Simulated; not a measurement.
Entries from a set of simulations; values are calculated unless marked as measured.

## 3-layer graphene (AB) in a perpendicular field

The cell holds 6 atoms: 6 C. Its edges and angles: a = 2.454 Å, b = 2.454 Å, c = 24.767 Å, α = 90.0°, β = 90.0°, γ = 120.0°. Regions: layer 1: graphene, 2 atoms (2 C); layer 2: graphene, 2 atoms (2 C); layer 3: graphene, 2 atoms (2 C). Vacuum lies along c.

```yaml
method: plane-wave DFT, r2SCAN-D4, built-in PAW (and 10 further levels or steps)
program: unnamed code
settings_of_one_run: cutoff 500 eV, 24×24×1 k-mesh, smearing width 0.05 eV, 3 layers, stack 3-layer graphene (AB)
cost: 16 runs, 3.1 min in all on 4 threads of Intel Xeon 6975P-C (Granite Rapids), shared host (the runs of this entry)
notes: The program’s warnings: xc potential rough in thin density. There is no gap over 0.03 eV, with or without the field.
gap_without_field: none
work_function_upper_face: 4.29 eV
equivalent_conductor_thickness_atoms_held: 8.00 Å
equivalent_conductor_thickness_lda: 8.63 Å
equivalent_conductor_thickness_pbe: 8.63 Å
equivalent_conductor_thickness_r2scan: 8.64 Å
equivalent_conductor_thickness_hse06: 8.69 Å
```

The induced dipole equals that of a perfect conductor 8.00 Å thick, while the outer atoms lie 6.77 Å apart. Across the functionals the thickness runs from 8.63 to 8.69 Å; those runs use a coarser k-mesh, so they are to be compared with each other.

[Logs are printed without paths, hosts, clocks, repeated set-up lines and the standing remarks that a program may print on its own settings, such as how far it seeks lower states.]

[Hosts, paths, dates, database ids (printed as entryN), source tags and the programs' standing remarks are cut or masked in the printed files.]

[Maps of the electrostatic potential energy from the program leave out the sawtooth potential of an applied field or a dipole correction, so their vacuum need not be flat; planar profiles and work functions include it.]
